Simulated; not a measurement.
## Simulated STM of V(110)-(2x2)-As, longbridge site

Aim: Tersoff-Hamann images and vacuum spectra of V(110)-(2x2)-As, longbridge site.

Program: an electronic-structure code. Level of theory: plane-wave DFT, r2SCAN, built-in PAW, in the first sound run; inputs show where later runs differ. Results are calculated unless marked as measured.

## 1. Set-up

The cell holds 17 atoms: 16 V and 1 As. Cell: a = 5.231 Å, b = 5.231 Å, c = 25.733 Å, α = 90.0°, β = 90.0°, γ = 70.5°. Vacuum lies along c.

## 2. Relaxing the slab

The structure is relaxed first, because levels and dipoles at a surface follow the positions of the outer atoms.

input.yaml reads:

```yaml
crystal:
  lattice:
    - [5.2307934389, 0.0, 0.0]
    - [1.743597813, 4.9316393488, 0.0]
    - [0.0, 0.0, 25.7332385286]
  atoms:
    - { symbol: V, position: [0.0, 0.0, 0.3303120977] }
    - { symbol: V, position: [0.0, 0.5, 0.3303120977] }
    - { symbol: V, position: [0.5, 0.0, 0.3303120977] }
    - { symbol: V, position: [0.5, 0.5, 0.3303120977] }
    - { symbol: V, position: [0.25, 0.25, 0.4132966967] }
    - { symbol: V, position: [0.25, 0.75, 0.4132966967] }
    - { symbol: V, position: [0.75, 0.25, 0.4132966967] }
    - { symbol: V, position: [0.75, 0.75, 0.4132966967] }
    - { symbol: V, position: [0.0, 0.0, 0.4962812957] }
    - { symbol: V, position: [0.0, 0.5, 0.4962812957] }
    - { symbol: V, position: [0.5, 0.0, 0.4962812957] }
    - { symbol: V, position: [0.5, 0.5, 0.4962812957] }
    - { symbol: V, position: [0.25, 0.25, 0.5792658946] }
    - { symbol: V, position: [0.25, 0.75, 0.5792658946] }
    - { symbol: V, position: [0.75, 0.25, 0.5792658946] }
    - { symbol: V, position: [0.75, 0.75, 0.5792658946] }
    - { symbol: As, position: [0.0, 0.0, 0.6696879023] }
kpoints:
  mp_grid: { grid: [6, 6, 1] }
hamiltonian:
  xc: r2scan
scf:
  occupations: { method: fermi_dirac, width: 0.1 }
  convergence: { dr2_threshold: 1.0e-08 }
efield:
  axis: 3
  dipole_correction: true
  ramp_position: 0.97
  ramp_width: 0.06
relax:
  f_tol: 0.015
  max_steps: 90
  constraints: [{ sites: [0, 1, 2, 3, 4, 5, 6, 7] }]
output:
  write_potential: true
  write_density: true
  volumetric_format: npy
```

On the command line:

```sh
dft run input.yaml --threads 4 --pin off --max-ram 12288MiB --backend cpu --events-out ev --progress --plain --runs-dir out
```

Numbers of over 12 decimals in the logs are rounded to 6 here.

The program printed:

```text
Engine: dft, x86_64-unknown-linux-gnu
Pseudopotentials: kind: paw
Pseudopotential: V, paw, valence charge 13, recommended cutoff 500 eV (meta_gga), V.paw
Pseudopotential: As, paw, valence charge 15, recommended cutoff 500 eV (meta_gga), As.paw
Functional definition: r2SCAN
  parameter k0 = 0.174
  parameter k1 = 0.065
  parameter a1 = 4.9479
  exchange = r2scan_x(k0 = k0, k1 = k1, a1 = a1)
  correlation = r2scan_c
Crystal: 17 atoms, lattice volume = 663.825 Å³
Basis set: ecut = 500 eV, 16809 PW (Γ), exchange–correlation on 160×160×768 points (64 copies of the dense FFT grid, shifted against one another)
Bands: 134, of which v1, the nominal top of the filled ones, is band 112 counted from 1 (111 counted from 0)
Symmetry: 4 space group operations
Space group: Cmm2 (ITA 35), of the structure as read, at distance tolerance 8.7e-5 Å
k-points: 13 of 36
Non-local potential: V, projectors of the file, l = 0: 3, l = 1: 2, l = 2: 3, l = 3: 1
Non-local potential: As, projectors of the file, l = 0: 2, l = 1: 2, l = 2: 3, l = 3: 1
PAW form: soft (Blöchl's): semilocal exchange-correlation on the pseudo side does not see the compensation charge
PAW frozen core: V, regenerated for the run's functional (the file was generated under x = pbe(κ = 0.804, μ = 0.219515), c = pbe(β = 0.066725))
PAW frozen core: As, regenerated for the run's functional (the file was generated under x = pbe(κ = 0.804, μ = 0.219515), c = pbe(β = 0.066725))
PAW one-centre angular grid: V, 590 points (default); XC on 160 Gauss nodes
PAW one-centre angular grid: As, 590 points (default); XC on 160 Gauss nodes
Initial density: superposition of atomic densities (neutral atoms: chi_scale 0, normalization atom), corrected by the library's trained network
Initial wavefunctions: pseudopotential atomic-orbital guess
Functional: x = r2scan, c = r2scan; τ floored in thin density (d = 2e-4 eV/Å³)
SCF iter   1: F=—  HF=-51530.019635 eV  |F-HF|=—  |Δ(HF+E_count)|=         —  Δρ=1.50e-2  dr2=5.58e0  dr2_τ=2.78e-1  ethr=1.77e-3  p=0.015 e·Å  D=4.07e-3 V/Å  ΔV_dip=-0.10 eV  dr2_dipole=1.65e0  V_vac-E_F(+/−)=4.70/4.81 eV  ⟨swp⟩=8.8  Hψ=7695  notcnv=0
efield: sawtooth ramp at fractional position 0.9700 (set: `efield.ramp_position`, or a place that a band, a saddle search or an elastic batch's reference lends), width 0.0600; the density the first Hamiltonian is built on has a dipole p = 0.015 e·Å; the dipole correction subtracts the counter field D = 4.07e-3 V/Å, which shifts the + side's vacuum level by -0.10 eV against the − side's; the planar-averaged density in the ramp window peaks in size at 4.0e-5 e/Å³
preconditioner: auto → LDOS  [metal: Δε(μ)=0.017 eV  Ē_g=3.114 eV  σ=0.100 eV  W_gap=0.04  n_scr=122 (ndim 8)  ℏωp=13.3 eV  f_vac=0.561  D(μ)=27.28/eV (n_scr^D=230)  β→1.0]
SCF iter   2: F=—  HF=-51530.357208 eV  |F-HF|=—  |Δ(HF+E_count)|=   3.38e-1  Δρ=1.40e-2  dr2=1.56e0  dr2_τ=7.42e-2  ethr=1.77e-3  p=-0.126 e·Å  D=-3.44e-2 V/Å  ΔV_dip=0.89 eV  dr2_dipole=1.97e-1  V_vac-E_F(+/−)=5.70/4.81 eV  ⟨swp⟩=4.3  Hψ=4214  notcnv=0
SCF iter   3: F=—  HF=-51530.112787 eV  |F-HF|=—  |Δ(HF+E_count)|=   2.44e-1  Δρ=1.20e-3  dr2=1.52e-2  dr2_τ=1.87e-3  ethr=7.02e-4  p=-0.087 e·Å  D=-2.37e-2 V/Å  ΔV_dip=0.61 eV  dr2_dipole=1.37e-3  V_vac-E_F(+/−)=5.42/4.81 eV  ⟨swp⟩=3.2  Hψ=3037  notcnv=0
SCF iter   4: F=—  HF=-51530.119155 eV  |F-HF|=—  |Δ(HF+E_count)|=   6.37e-3  Δρ=4.86e-4  dr2=2.17e-3  dr2_τ=4.78e-5  ethr=6.81e-6  p=-0.085 e·Å  D=-2.32e-2 V/Å  ΔV_dip=0.60 eV  dr2_dipole=4.89e-5  V_vac-E_F(+/−)=5.44/4.84 eV  ⟨swp⟩=2.8  Hψ=2784  notcnv=0
SCF iter   5: F=—  HF=-51530.120410 eV  |F-HF|=—  |Δ(HF+E_count)|=   1.26e-3  Δρ=1.99e-4  dr2=4.21e-4  dr2_τ=1.49e-5  ethr=9.73e-7  p=-0.083 e·Å  D=-2.27e-2 V/Å  ΔV_dip=0.58 eV  dr2_dipole=1.40e-4  V_vac-E_F(+/−)=5.45/4.87 eV  ⟨swp⟩=2.4  Hψ=2340  notcnv=0
SCF iter   6: F=—  HF=-51530.120455 eV  |F-HF|=—  |Δ(HF+E_count)|=   4.45e-5  Δρ=8.31e-5  dr2=8.14e-5  dr2_τ=2.04e-6  ethr=1.89e-7  p=-0.081 e·Å  D=-2.21e-2 V/Å  ΔV_dip=0.57 eV  dr2_dipole=1.14e-5  V_vac-E_F(+/−)=5.45/4.88 eV  ⟨swp⟩=3.5  Hψ=3623  notcnv=0
SCF iter   7: F=—  HF=-51530.120481 eV  |F-HF|=—  |Δ(HF+E_count)|=   2.64e-5  Δρ=3.22e-5  dr2=1.09e-5  dr2_τ=3.74e-7  ethr=3.65e-8  p=-0.080 e·Å  D=-2.18e-2 V/Å  ΔV_dip=0.56 eV  dr2_dipole=3.65e-9  V_vac-E_F(+/−)=5.45/4.89 eV  ⟨swp⟩=2.2  Hψ=2383  notcnv=0
SCF iter   8: F=—  HF=-51530.120894 eV  |F-HF|=—  |Δ(HF+E_count)|=   4.12e-4  Δρ=1.40e-5  dr2=5.87e-6  dr2_τ=5.06e-8  ethr=4.87e-9  p=-0.079 e·Å  D=-2.17e-2 V/Å  ΔV_dip=0.56 eV  dr2_dipole=1.02e-6  V_vac-E_F(+/−)=5.45/4.89 eV  ⟨swp⟩=2.7  Hψ=3115  notcnv=0
SCF iter   9: F=—  HF=-51530.120894 eV  |F-HF|=—  |Δ(HF+E_count)|=   5.18e-7  Δρ=4.78e-6  dr2=3.19e-7  dr2_τ=4.31e-9  ethr=2.63e-9  p=-0.079 e·Å  D=-2.16e-2 V/Å  ΔV_dip=0.56 eV  dr2_dipole=1.11e-8  V_vac-E_F(+/−)=5.45/4.89 eV  ⟨swp⟩=1.9  Hψ=1899  notcnv=0
SCF iter  10: F=—  HF=-51530.120894 eV  |F-HF|=—  |Δ(HF+E_count)|=   2.11e-7  Δρ=2.43e-6  dr2=9.92e-8  dr2_τ=1.48e-9  ethr=1.43e-10  p=-0.079 e·Å  D=-2.16e-2 V/Å  ΔV_dip=0.56 eV  dr2_dipole=6.89e-9  V_vac-E_F(+/−)=5.45/4.89 eV  ⟨swp⟩=2.5  Hψ=2507  notcnv=0
SCF iter  11: F=—  HF=-51530.120894 eV  |F-HF|=—  |Δ(HF+E_count)|=   1.19e-8  Δρ=1.10e-6  dr2=1.01e-8  dr2_τ=4.02e-10  ethr=4.45e-11  p=-0.079 e·Å  D=-2.16e-2 V/Å  ΔV_dip=0.56 eV  dr2_dipole=2.26e-12  V_vac-E_F(+/−)=5.45/4.89 eV  ⟨swp⟩=2.2  Hψ=2454  notcnv=0
SCF iter  12: F=-51530.120894 eV  HF=-51530.120894 eV  |F-HF|=1.62e-9  |Δ(HF+E_count)|=   3.38e-9  Δρ=3.71e-7  dr2=9.00e-10  dr2_τ=4.64e-11  ethr=4.48e-12  p=-0.079 e·Å  D=-2.16e-2 V/Å  ΔV_dip=0.56 eV  dr2_dipole=9.78e-13  V_vac-E_F(+/−)=5.45/4.89 eV  ⟨swp⟩=10.1  Hψ=10355  notcnv=0
SCF 1 converged in 12 iterations: F = -51530.120894 eV  dr2 = 9.00e-10
  greatest PAW one-centre occupation: 1.000 electrons in one spin orbital (limit 2), on the V atom at site 15 (counted from 0), in its partial waves of l = 1
relax step   1: F+E_penalty+E_count = -51530.12089436 eV  Δ(F+E_penalty+E_count) = +0.000e0 eV  max|allowed force component| = 3.438e0 eV/Å  Δτ_max = 0.0000 Å  (12 SCF iters, accepted)
Initial density: handed on by an earlier stage of this run
Initial wavefunctions: those handed on with the density
iter 1 solved again at ethr=6.32e-4 eV; its pass at ethr=3.10e-3 eV (dr2=1.41e0 eV) is discarded
SCF iter   1: F=—  HF=-51530.559015 eV  |F-HF|=—  |Δ(HF+E_count)|=         —  Δρ=5.87e-3  dr2=1.70e0  dr2_τ=1.92e-1  ethr=6.32e-4  p=-0.079 e·Å  D=-2.16e-2 V/Å  ΔV_dip=0.56 eV  dr2_dipole=4.35e-1  V_vac-E_F(+/−)=5.46/4.90 eV  ⟨swp⟩=1.8  Hψ=5190  notcnv=0
[...]
SCF iter   5: F=—  HF=-51531.516418 eV  |F-HF|=—  |Δ(HF+E_count)|=   4.40e-4  Δρ=4.18e-6  dr2=2.41e-7  dr2_τ=6.06e-9  ethr=2.49e-9  p=-0.054 e·Å  D=-1.48e-2 V/Å  ΔV_dip=0.38 eV  dr2_dipole=3.11e-8  V_vac-E_F(+/−)=5.30/4.92 eV  ⟨swp⟩=2.0  Hψ=2280  notcnv=0
SCF iter   6: F=—  HF=-51531.516418 eV  |F-HF|=—  |Δ(HF+E_count)|=   6.16e-8  Δρ=2.10e-6  dr2=3.94e-8  dr2_τ=1.12e-9  ethr=1.08e-10  p=-0.054 e·Å  D=-1.48e-2 V/Å  ΔV_dip=0.38 eV  dr2_dipole=5.25e-10  V_vac-E_F(+/−)=5.30/4.92 eV  ⟨swp⟩=2.3  Hψ=2724  notcnv=0
SCF iter   7: F=-51531.516418 eV  HF=-51531.516418 eV  |F-HF|=8.06e-9  |Δ(HF+E_count)|=   1.15e-8  Δρ=7.42e-7  dr2=9.69e-9  dr2_τ=2.11e-10  ethr=4.48e-12  p=-0.054 e·Å  D=-1.48e-2 V/Å  ΔV_dip=0.38 eV  dr2_dipole=2.18e-9  V_vac-E_F(+/−)=5.30/4.92 eV  ⟨swp⟩=9.9  Hψ=11206  notcnv=0
SCF 7 converged in 7 iterations: F = -51531.516418 eV  dr2 = 9.69e-9
relax step   7: F+E_penalty+E_count = -51531.51641839 eV  Δ(F+E_penalty+E_count) = -7.485e-5 eV  max|allowed force component| = 4.267e-3 eV/Å  Δτ_max = 0.0031 Å  (7 SCF iters, accepted)
NSCF: frozen V_eff on 13 k-points
the band table was solved once a step of the walk had ended and its energy, with any forces and stress, was formed, with the checks that follow a solve (7936 applications of the Hamiltonian). They found nothing against the state; the energy, forces and stress were not computed again (output.eigenvalues in the input reference)
iter 1 solved again at ethr=4.50e-12 eV; its pass at ethr=3.10e-3 eV (dr2=1.00e-8 eV) is discarded
SCF iter   1: F=—  HF=-51531.516418 eV  |F-HF|=—  |Δ(HF+E_count)|=         —  Δρ=7.42e-7  dr2=9.69e-9  dr2_τ=2.11e-10  ethr=4.50e-12  p=-0.054 e·Å  D=-1.48e-2 V/Å  ΔV_dip=0.38 eV  dr2_dipole=2.18e-9  V_vac-E_F(+/−)=5.30/4.92 eV  ⟨swp⟩=2.6  Hψ=9199  notcnv=0
efield: sawtooth ramp at fractional position 0.9700 (kept from the solve that this one continues, or follows in the run), width 0.0600; the density the first Hamiltonian is built on has a dipole p = -0.054 e·Å; the dipole correction subtracts the counter field D = -1.48e-2 V/Å, which shifts the + side's vacuum level by +0.38 eV against the − side's; the planar-averaged density in the ramp window peaks in size at 1.5e-6 e/Å³
preconditioner: auto → LDOS  [metal: Δε(μ)=0.005 eV  Ē_g=3.149 eV  σ=0.100 eV  W_gap=0.01  n_scr=122 (ndim 8)  ℏωp=13.3 eV  f_vac=0.581  D(μ)=26.36/eV (n_scr^D=224)  β→1.0]
SCF iter   2: F=-51531.516418 eV  HF=-51531.516418 eV  |F-HF|=1.49e-9  |Δ(HF+E_count)|=   1.77e-9  Δρ=6.52e-7  dr2=3.27e-9  dr2_τ=1.66e-10  ethr=4.35e-12  p=-0.054 e·Å  D=-1.48e-2 V/Å  ΔV_dip=0.38 eV  dr2_dipole=6.89e-11  V_vac-E_F(+/−)=5.30/4.92 eV  ⟨swp⟩=8.9  Hψ=10348  notcnv=0
SCF 8 converged in 2 iterations: F = -51531.516418 eV  dr2 = 3.27e-9
NSCF: frozen V_eff on 13 k-points
the band table was solved once a step of the walk had ended and its energy, with any forces and stress, was formed, with the checks that follow a solve (7409 applications of the Hamiltonian). They found nothing against the state; the energy, forces and stress were not computed again (output.eigenvalues in the input reference)
WARN: The output density's exchange-correlation potential varies sharply where the density is thin. Do not read a vacuum level from v_tot or v_xc, or from such a field of the output density. On a cell that repeats whose density bears no net charge and no dipole along the vacuum's axis use v_es (v_loc + v_h of the components); under efield.dipole_correction with no amplitude use v_es + v_field, which holds any externa [...]
SCF converged after 2 iterations
Free energy (F): -51531.516418 eV
Harris-Foulkes:  -51531.516418 eV  (|F-HF|=1.49e-9)
Internal energy: -51530.650286 eV  (E = F + TS)
E sigma→0 (E₀):  -51531.083352 eV
Entropy (-TS):   -0.866132 eV (-50.949 meV/atom)
Fermi energy:    2.513791 eV
Dipole field:    D = -0.014813 V/Å  (p = -0.054344 e·Å, saw-weighted, corrected)
Work function:   Φ+ = 5.2963 eV   Φ− = 4.9151 eV
Levels:          The Fermi level and band energies are counted from a zero that moves with the ramp; work functions are not
--- Per-component energies (eV) ---
  E_band       = -5820.073881
  E_kinetic    = 5469.249324
  E_local      = -338342.490759  (includes V_loc(G=0)·N_el)
  E_nonlocal   = -1392.966414
  E_hartree    = 167161.606316
  E_xc         = -2089.826999
  E_vxc        = -3020.644724  (∫ρ·V_xc dr)
  E_paw        = -19789.311028  (= ΣΔE_a)
  E_vpaw       = -3056.138417  (= ΣTr[D̂ρ^β])
  E_aug_tail   = 0.002853  (compensation charges beyond the density's cutoff)
  E_vtau       = 202.711036  (kinetic-family band-sum trace: ∫τ·v_τ [+ j·A + Jᵃ·Aᵃ] dr)
  E_efield     = 0.000403  (sawtooth field / dipole correction)
  E_vefield    = -3.008791  (∫n·V_field dr)
  E_ewald      = 137458.795921
  E_core_change = -5.709902  (= ΣΔE_core)
  E_smearing   = -0.866132  (= −TS)
  E_closure    = -0.000000  (closes the sum)
  Σ components = -51531.516418   (vs F -51531.516418, Δ=0.00e0)
--- Forces (eV/Å), atoms counted from 1 ---
  atom   1  V      0.00000000     0.00000000     0.62820660
  atom   2  V      0.00000000     0.00000000     0.64681928
  atom   3  V      0.00000000     0.00000000     0.64681928
  atom   4  V      0.00000000     0.00000000     0.61945871
  atom   5  V     -0.04998210    -0.03534268    -0.63136235
  atom   6  V      0.01378215    -0.01949091    -0.64091988
  atom   7  V     -0.01378215     0.01949091    -0.64091988
  atom   8  V      0.04998210     0.03534268    -0.63136235
  atom   9  V     -0.00000000     0.00000000    -0.00422760
  atom  10  V      0.00000000     0.00000000     0.00399512
  atom  11  V      0.00000000     0.00000000     0.00399512
  atom  12  V      0.00000000    -0.00000000     0.00284495
  atom  13  V      0.00257789     0.00182284    -0.00243699
  atom  14  V      0.00173443    -0.00245286    -0.00043666
  atom  15  V     -0.00173443     0.00245286    -0.00043666
  atom  16  V     -0.00257789    -0.00182284    -0.00243699
  atom  17  As    -0.00000000     0.00000000     0.00240498
  max |Σ_I F_I| component: 4.70e-6 eV/Å
--- Band table (eV; the first three rows and the last of 13) ---
  k-point 0: bands = [... 108 lower, 2.7283, 2.8265, 2.8520, 2.8749, 2.9809, 3.0052, 3.1505, 3.5416, ... 18 higher]
  k-point 1: bands = [... 108 lower, 2.5203, 2.5631, 2.6770, 2.8087, 2.8487, 3.0178, 3.1233, 3.2092, ... 18 higher]
  k-point 2: bands = [... 108 lower, 2.2798, 2.2951, 2.3655, 2.4074, 2.4714, 2.5134, 2.5913, 2.6725, ... 18 higher]
  k-point 12: bands = [... 108 lower, 2.4390, 2.5933, 2.6698, 2.7539, 2.8094, 2.8114, 2.8412, 2.8998, ... 18 higher]
--- Relaxed structure (7 steps of the walk, 7 accepted, 0 SCFs on fresh bases) ---
  F+E_penalty+E_count = -51531.51641839 eV   max|allowed force component| = 4.267e-3 eV/Å
  atoms:
    - { symbol: V, position: [0.0, 0.0, 0.3303120977] }
    - { symbol: V, position: [-2.7755575615628914e-17, 0.500000, 0.3303120977] }
    - { symbol: V, position: [0.500000, 0, 0.3303120977] }
    - { symbol: V, position: [0.500000, 0.5, 0.3303120977] }
    - { symbol: V, position: [0.250000, 0.25, 0.413297] }
    - { symbol: V, position: [0.25, 0.750000, 0.413297] }
    - { symbol: V, position: [0.75, 0.25, 0.413297] }
    - { symbol: V, position: [0.750000, 0.750000, 0.413297] }
    - { symbol: V, position: [0, 0, 0.492954] }
    - { symbol: V, position: [-2.7755575615628914e-17, 0.500000, 0.493776] }
    - { symbol: V, position: [0.500000, 0, 0.493776] }
    - { symbol: V, position: [0.500000, 0.5, 0.491902] }
    - { symbol: V, position: [0.240651, 0.240651, 0.573428] }
    - { symbol: V, position: [0.263044, 0.736956, 0.568930] }
    - { symbol: V, position: [0.736956, 0.263044, 0.568930] }
    - { symbol: V, position: [0.759349, 0.759349, 0.573428] }
    - { symbol: As, position: [0, 0, 0.639642] }
```

Elapsed: 5.4 min, on 4 threads of Intel Xeon Platinum 8488C (Sapphire Rapids), shared host; peak memory 4 GiB; 21 min of CPU time.

This run has no spin polarisation, although V can carry a moment.

Relaxation path:

| step | energy less that of the first step (eV) | largest force component (eV/Å) |
| --- | --- | --- |
| 1 | 0.0000 | 3.4378 |
| 2 | -0.6308 | 2.5949 |
| 3 | -1.0525 | 1.2130 |
| 4 | -1.2993 | 0.3830 |
| 5 | -1.3935 | 0.0514 |
| 6 | -1.3955 | 0.0307 |
| 7 | -1.3955 | 0.0043 |

The run keeps the 4 symmetry operations that it works with, so distortions that break them were not tested.

The atoms that moved most (Å):

| atom | dx | dy | dz | length |
| --- | --- | --- | --- | --- |
| As17 | 0.000 | 0.000 | -0.773 | 0.773 |
| V14 | 0.045 | -0.064 | -0.266 | 0.277 |
| V15 | -0.045 | 0.064 | -0.266 | 0.277 |
| V16 | 0.065 | 0.046 | -0.150 | 0.170 |
| V13 | -0.065 | -0.046 | -0.150 | 0.170 |
| V12 | 0.000 | 0.000 | -0.113 | 0.113 |
| V9 | 0.000 | 0.000 | -0.086 | 0.086 |
| V10 | 0.000 | 0.000 | -0.064 | 0.064 |

This step gave:

- energy at zero smearing: -51531.0834 eV
- work function, upper face: 5.296 eV
- work function, lower face: 4.915 eV
- dipole along the normal: -0.05434 e·Å
- step between the vacuum levels: 0.3812 eV

The relaxation took 7 steps and lowered the energy by 1.4 eV; the largest force on the free atoms ends at 0.0043 eV/Å.

The work function of the upper face is 5.30 eV.

[end of part 1 of 4]

[Logs are printed without paths, hosts, clocks, repeated set-up lines and the standing remarks that a program may print on its own settings, such as how far it seeks lower states.]

[Hosts, paths, dates, database ids (printed as entryN), source tags and the programs' standing remarks are cut or masked in the printed files.]
